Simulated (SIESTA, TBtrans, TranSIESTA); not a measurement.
# Green-function transport: two Nb(100) faces with their outer planes 4.3 Å apart, part 2 of 3

Aim: the current through two Nb(100) faces with their outer planes 4.3 Å apart as the bias grows, with the potential solved under bias. The current runs along the third cell vector; the first and last atoms are layers of the leads.

SIESTA 5.4.2, TranSIESTA 5.4.2 and TBtrans 5.4.2; PBE, numerical atomic orbitals (DZP), PseudoDojo norm-conserving files converted to PSML; Green functions with half-infinite leads (the session's first sound run).

So far. Step 2 (The electrode): SIESTA lists orbital radii in bohr. The longest on the lead's atoms, 7.97 bohr, is 4.22 Å, so two such orbitals overlap up to 8.43 Å; the nearest atoms of layers two apart are 8.63 Å apart. The projectors of the pseudopotentials let the Hamiltonian reach a little farther than the overlap. Step 3 (Self-consistent junction, 0 V, case first run): The open region is not held to a fixed charge; it ends 0.0070 electron under neutrality, which is small.

**4. Transmission at zero bias, case first run**

This step: PBE, numerical atomic orbitals (DZP), PseudoDojo norm-conserving files converted to PSML; open system by non-equilibrium Green functions (TBtrans 5.4.2).

T(E) comes from the Green function of the saved Hamiltonian with both leads attached, energy by energy.

The input, TBT.fdf:

```
TS.Voltage 0 eV
%block TBT.k
  16 0 0 0.0
  0 16 0 0.0
  0 0 1 0.0
%endblock TBT.k
%block TBT.Contour.line
  from -1.02 eV to 1.02 eV
  delta 0.04 eV
  method mid-rule
%endblock TBT.Contour.line
TBT.T.Bulk true
TBT.DOS.Gf true
TBT.T.Eig 0
TBT.Elecs.Eta 0.0001 eV
%include DEV.fdf
```

On the command line:

```console
> OMP_NUM_THREADS=1 mpirun -n 4 tbtrans TBT.fdf > main.tbt0.out
```

What it wrote:

```text
[set-up: chosen lines alone; mixer, timer, moment and ruler lines and repeats of a warning are left out throughout]
                           *  WELCOME TO TBtrans  *
reinit: Reading from file TBT.fdf
reinit: System Label: DEV
tbt: Number of transport k-points = 130
tbt: Electronic temperature (reference)             =  300.0000 K
tbt: No applied bias
tbt:           >> Electrodes <<
tbt: >> Left
tbt:   Chemical shift                               =    0.000000 eV
tbt:   Electronic temperature                       =  300.000000 K
tbt:   Electrode self-energy imaginary Eta          =  0.1000E-03 eV
tbt: >> Right
tbt:   Chemical shift                               =    0.000000 eV
tbt:   Electronic temperature                       =  300.000000 K
tbt:   Electrode self-energy imaginary Eta          =  0.1000E-03 eV
ts:              >> TBtrans contour <<
 Left principal cell is perfect!
 Right principal cell is perfect!
Region (4): [A]-device
  [ 5 -- 8 ]
  [ 1 -- 4 ]
  [ 5 -- 7 ]
  [ 9 -- 12 ]
  [ 6 -- 8 ]
Region (3): [TRI] device region
tbt: [memory] sum of electrode and sparse: 6.953 MB
tbt: Estimated file size of DEV.TBT.nc: 5.850 MB
[...]
Currents (ensure entire Fermi function window):
Left -> Right, V [V] / I [A]:  0.00000     V /  0.00000     A
Left -> Right, V [V] / P [W]:  0.00000     V /  0.00000     W
```

Elapsed: 88 s, on 4 MPI ranks of Arm Neoverse V1, shared host; peak memory 0.22 GiB.

Numbers from this step:

```
transmission at the Fermi level : 0.3837
open channels of the lead       : 2.680
conductance                     : 0.3806 G₀
conductance per area            : 2.68e14 S/m²
thermopower                     : -5.897 μV/K
```

One spin. Transmission against energy, zero at the Fermi level:

```
energy (eV)  transmission
     -1.000         0.184
     -0.920         0.231
     -0.840         0.281
     -0.800         0.252
     -0.720         0.281
     -0.600         0.236
     -0.520         0.247
     -0.440         0.257
     -0.320         0.277
     -0.240         0.347
     -0.160         0.354
     -0.040         0.364
      0.000         0.384
      0.040         0.386
      0.160         0.469
      0.240         0.437
      0.320         0.300
      0.360         0.329
      0.440         0.272
      0.520         0.247
      0.600         0.281
      0.640         0.295
      0.720         0.247
      0.800         0.251
      0.920         0.226
      1.000         0.219
```

At the mean Fermi level; k in fractions of b1, b2. Transmission by k, the first 40 of 130 rows:

```
     k1      k2    weight        t
-0.4375       0  0.007812    1.205
 -0.375       0  0.007812   0.5217
-0.3125       0  0.007812    0.328
  -0.25       0  0.007812   0.6307
-0.1875       0  0.007812   0.4424
 -0.125       0  0.007812  0.03009
-0.0625       0  0.007812  6.84e-4
      0       0  0.003906  4.04e-4
    0.5       0  0.003906    1.536
-0.4375  0.0625  0.007812    1.137
 -0.375  0.0625  0.007812   0.9578
-0.3125  0.0625  0.007812   0.7755
  -0.25  0.0625  0.007812   0.4068
-0.1875  0.0625  0.007812    0.979
 -0.125  0.0625  0.007812   0.6057
-0.0625  0.0625  0.007812   0.9905
      0  0.0625  0.007812  6.84e-4
 0.0625  0.0625  0.007812   0.9905
  0.125  0.0625  0.007812   0.6057
 0.1875  0.0625  0.007812    0.979
   0.25  0.0625  0.007812   0.4068
 0.3125  0.0625  0.007812   0.7755
  0.375  0.0625  0.007812   0.9578
 0.4375  0.0625  0.007812    1.137
    0.5  0.0625  0.007812     1.22
-0.4375   0.125  0.007812    0.396
 -0.375   0.125  0.007812   0.8572
-0.3125   0.125  0.007812   0.7824
  -0.25   0.125  0.007812  0.08601
-0.1875   0.125  0.007812   0.1625
 -0.125   0.125  0.007812    0.981
-0.0625   0.125  0.007812   0.6057
      0   0.125  0.007812  0.03009
 0.0625   0.125  0.007812   0.6057
  0.125   0.125  0.007812    0.981
 0.1875   0.125  0.007812   0.1625
   0.25   0.125  0.007812  0.08601
 0.3125   0.125  0.007812   0.7824
  0.375   0.125  0.007812   0.8572
 0.4375   0.125  0.007812    0.396
```

Mulliken DOS an atom, one spin over height of the atomic layer and energy from the Fermi level.

Ten even steps from '0' (0.15 states/eV) to '9' (1.49 states/eV), each cell a mean:
```
0220
0330
0550
0440
0550
1441
1771
2992
3993
2772
2442
2442
2442
3443
3663
2442
3443
2332
2442
4664
6886
2442
```
Columns: height of the atomic layer (Å) from 7.47 to 15.1 (not evenly spaced); rows upwards: energy from the Fermi level (eV) from -1 to 1.

One spin. The open channels of the lead by energy, zero at the Fermi level:

```
energy (eV)  open channels of the lead
     -1.000                       1.92
     -0.920                       1.89
     -0.880                       1.89
     -0.800                       1.89
     -0.720                       1.92
     -0.640                       1.95
     -0.600                       1.95
     -0.520                       2.08
     -0.440                       2.35
     -0.360                       2.73
     -0.320                       2.82
     -0.240                       3.35
     -0.160                       3.24
     -0.120                       3.00
     -0.040                       2.98
      0.000                       2.68
      0.040                       2.67
      0.120                       2.45
      0.160                       2.29
      0.240                       2.09
      0.320                       1.89
      0.360                       1.74
      0.440                       1.69
      0.520                       1.60
      0.600                       1.44
      0.640                       1.35
      0.720                       1.37
      0.800                       1.37
      0.880                       1.35
      0.920                       1.41
      1.000                       1.34
```

One spin; device region. The density of states, device by energy, zero at the Fermi level; read off at these points:

```
energy (eV)  density of states, device (states/eV)
     -1.000                                   2.42
     -0.920                                   2.84
     -0.880                                   2.25
     -0.840                                   10.8
     -0.800                                   2.33
     -0.720                                   2.73
     -0.640                                   2.21
     -0.600                                   2.47
     -0.520                                   3.00
     -0.440                                   2.41
     -0.360                                   4.68
     -0.320                                   2.31
     -0.240                                   2.60
     -0.160                                   2.58
     -0.120                                   2.50
     -0.040                                   2.39
      0.000                                   2.92
      0.040                                   2.44
      0.120                                   3.58
      0.160                                   3.36
      0.200                                   4.29
      0.240                                   3.86
      0.320                                   3.88
      0.360                                   3.84
      0.440                                   2.83
      0.520                                   2.05
      0.600                                   1.95
      0.640                                   2.78
      0.720                                   1.45
      0.800                                   3.39
      0.880                                   1.43
      0.920                                   1.70
      1.000                                   1.03
```

The conductance is 0.381 G0. By hand: With G0 = 2e²/h = 77.48 µS, G = 0.381 × 77.48 µS = 29.5 µS, a resistance of 33.9 kΩ a cell. Mott's formula S = −(π²k²T/3e) d ln T/dE has the factor 7.33 µV/K × eV at 300 K; T(−0.05 eV) = 0.3633 and T(+0.05 eV) = 0.3905 give a slope of 0.723 per eV and S ≈ -5.30 µV/K, against -5.90 from the full integral. Per area that is a resistance of 0.00374 Ω µm², or 3.22 fΩ m² once the contact resistance of the lead's 2.759 channels (thermal mean) is taken off.

**5. The open system under bias**

This step: PBE, numerical atomic orbitals (DZP), PseudoDojo norm-conserving files converted to PSML; open system by non-equilibrium Green functions (TranSIESTA 5.4.2).

The lower lead's level is set to -0.15 eV and the upper one's to +0.15 eV. The run starts from the density of the voltage before, since a large jump in bias often fails to converge.

The input, DEV.fdf:

```
SystemLabel DEV
NumberOfAtoms 12
NumberOfSpecies 1
%block ChemicalSpeciesLabel
  1 41 Nb
%endblock ChemicalSpeciesLabel
LatticeConstant 1.0 Ang
%block LatticeVectors
  3.320000 0.000000 0.000000
  0.000000 3.320000 0.000000
  0.000000 0.000000 22.560000
%endblock LatticeVectors
AtomicCoordinatesFormat Ang
%block AtomicCoordinatesAndAtomicSpecies
  0.000000 0.000000 0.830000 1
  1.660000 1.660000 2.490000 1
  0.000000 0.000000 4.150000 1
  1.660000 1.660000 5.810000 1
  0.000000 0.000000 7.470000 1
  1.660000 1.660000 9.130000 1
  0.000000 0.000000 13.430000 1
  1.660000 1.660000 15.090000 1
  0.000000 0.000000 16.750000 1
  1.660000 1.660000 18.410000 1
  0.000000 0.000000 20.070000 1
  1.660000 1.660000 21.730000 1
%endblock AtomicCoordinatesAndAtomicSpecies
XC.Functional GGA
XC.Authors PBE
PAO.BasisSize DZP
PAO.EnergyShift 0.01 Ry
PAO.SplitNorm 0.15
Mesh.Cutoff 300 Ry
ElectronicTemperature 300 K
Spin non-polarized
MaxSCFIterations 120
SCF.MustConverge true
SCF.DM.Tolerance 0.002
SCF.H.Tolerance 0.03 eV
TS.SCF.DM.Tolerance 0.0001
TS.SCF.H.Tolerance 3.675e-04 Ry
SCF.Mixer.Method Pulay
SCF.Mixer.Weight 0.05
SCF.Mixer.History 4
WriteMullikenPop 1
%block kgrid.MonkhorstPack
  8 0 0 0.0
  0 8 0 0.0
  0 0 2 0.0
%endblock kgrid.MonkhorstPack
%block TS.Elecs
  Left
  Right
%endblock TS.Elecs
%block TS.Elec.Left
  HS ELEC.TSHS
  DM-init bulk
  chemical-potential Left
  semi-inf-direction -A3
  electrode-position 1
  bulk true
  Eta 0.0001 eV
  Out-of-core true
  tbt.Out-of-core false
%endblock TS.Elec.Left
%block TS.Elec.Right
  HS ELEC.TSHS
  DM-init bulk
  chemical-potential Right
  semi-inf-direction +A3
  electrode-position end -1
  bulk true
  Eta 0.0001 eV
  Out-of-core true
  tbt.Out-of-core false
%endblock TS.Elec.Right
%block TS.ChemPots
  Left
  Right
%endblock TS.ChemPots
%block TS.ChemPot.Left
  mu V/2
  contour.eq
    begin
      C-Left
      T-Left
    end
%endblock TS.ChemPot.Left
%block TS.Contour.C-Left
  part circle
  from -80.0 eV + V/2 to -10 kT + V/2
  points 40
  method g-legendre
%endblock TS.Contour.C-Left
%block TS.Contour.T-Left
  part tail
  from prev to inf
  points 10
  method g-fermi
%endblock TS.Contour.T-Left
%block TS.ChemPot.Right
  mu -V/2
  contour.eq
    begin
      C-Right
      T-Right
    end
%endblock TS.ChemPot.Right
%block TS.Contour.C-Right
  part circle
  from -80.0 eV - V/2 to -10 kT - V/2
  points 40
  method g-legendre
%endblock TS.Contour.C-Right
%block TS.Contour.T-Right
  part tail
  from prev to inf
  points 10
  method g-fermi
%endblock TS.Contour.T-Right
TS.Elecs.Neglect.Principal true
TS.Contours.Eq.Pole 2.5 eV
%block TS.Contours.nEq
  neq
%endblock TS.Contours.nEq
%block TS.Contour.nEq.neq
  part line
  from -|V|/2 - 5 kT to |V|/2 + 5 kT
  delta 0.02 eV
  method mid-rule
%endblock TS.Contour.nEq.neq
Diag.ParallelOverK true
SaveElectrostaticPotential true
DM.UseSaveDM true
SolutionMethod transiesta
TS.Voltage -0.3 eV
TS.SCF.dQ.Converge false
TS.Contours.nEq.Eta 0.005 eV
```

On the command line:

```console
> OMP_NUM_THREADS=1 mpirun -n 4 siesta DEV.fdf > main.scf-0.3.out
```

What it wrote:

```text
[set-up: chosen lines alone; mixer, timer, moment and ruler lines and repeats of a warning are left out throughout]
                           *  WELCOME TO SIESTA  *
reinit: Reading from file DEV.fdf
reinit: System Label: DEV
Semicore shell(s) with  8 electrons included in the valence for Nb
# WARNING: This information might be incomplete!
siesta: System type = bulk
initatomlists: Number of atoms, orbitals, and projectors:     12   228   216
redata: Spin configuration                          = none
redata: Mesh Cutoff                                 =   300.0000 Ry
redata: Max. number of SCF Iter                     =      120
Total number of electrons:   156.000000
siesta: k-grid: Number of k-points = 77
Electrode: Left has very few k-points in the semi-infinite direction, at least 20 is recommended.
ts: Voltage                                         =   -0.3000 Volts
ts: Electronic temperature                          =  300.000000 K
ts: Solution method                                 =    BTD
ts:           >> Electrodes <<
ts: >> Left
ts:   Semi-infinite direction for electrode         = negative wrt. E3
ts:   Chemical shift                                =   -0.150000 eV
ts:   Electronic temperature                        =  300.000000 K
ts:   Bulk H, S in electrode region                 =    T
ts: >> Right
ts:   Semi-infinite direction for electrode         = positive wrt. E3
ts:   Chemical shift                                =    0.150000 eV
ts:   Electronic temperature                        =  300.000000 K
ts:   Bulk H, S in electrode region                 =    T
ts:            >> Residual contour <<
ts:    Number of poles                              =   16
ts:    Number of poles                              =   16
ts:          >> Equilibrium contour <<
ts:         >> non-Equilibrium contour <<
 Left principal cell is perfect!
 Right principal cell is perfect!
Attempting to read DM, EDM from TSDE file... Succeeded...
                     *  WELCOME TO TRANSIESTA  *
InitMesh: MESH = 36 x 36 x 240 = 311040
InitMesh: Mesh cutoff (required, used) =   300.000   312.785 Ry
[...]
transiesta: Charge distribution, target =    156.00000
Total charge                  [Q]  :    155.99318
Device                        [D]  :     50.20240
Left                          [E1] :    50.25029
Left                 / device [C1] :     1.77024
Right                         [E2] :    50.25029
Right                / device [C2] :     1.77026
Other                         [O]  :      1.74971
Excess charge                [dQ]  : -6.81777E-03
ts-q:         D        E1        C1        E2        C2         dQ
ts-q:   170.376    50.250  -240.613    50.250     1.929 -0.122E+03
[...]
iscf     Eharris(eV)        E_KS(eV)     FreeEng(eV)     dDmax    Ef(eV) dHmax(eV)
ts-scf:    1   615487.413913   152642.443157   152642.443157 36.905865 -4.366398**********
ts-q:    38.958    50.250    -0.075    50.250   -22.359 -0.372E+02
ts-scf:    2   -48693.493429   -18893.297629   -18893.297629379.241361 -4.366398691.072897
[... further lines left out ...]
ts-scf:  118   -23487.211879   -24031.654018   -24031.654018 10.654166 -4.366398 31.452337
ts-q:    52.249    50.250     1.499    50.250    -5.130 -0.513E+01
ts-scf:  119   -24148.671566   -24095.677302   -24095.677302  3.991296 -4.366398 55.411499
ts-q:    51.355    50.250     1.488    50.250    -4.969 -0.588E+01
ts-scf:  120   -24017.760013   -24073.360627   -24073.360627  1.546203 -4.366398 22.123248
SCF_NOT_CONV: SCF did not converge in maximum number of steps (required).
[...]
Stopping Program from Node:    3
```

It took 16 min on 4 MPI ranks; peak memory 0.88 GiB.

No converged result was reached; the numbers in the log don't describe the system.

Under bias the cycle did not settle; smaller steps in voltage or gentler mixing are the usual cure. The sweep ends here.

[end of part 2 of 3]

[Logs are printed without paths, hosts, clocks, repeated set-up lines and the standing remarks that a program may print on its own settings, such as how far it seeks lower states.]

[Hosts, paths, dates, database ids (printed as entryN), source tags and the programs' standing remarks are cut or masked in the printed files.]

[The hand estimate by Mott's formula is printed only where it lies within 25 % of the full integral.]
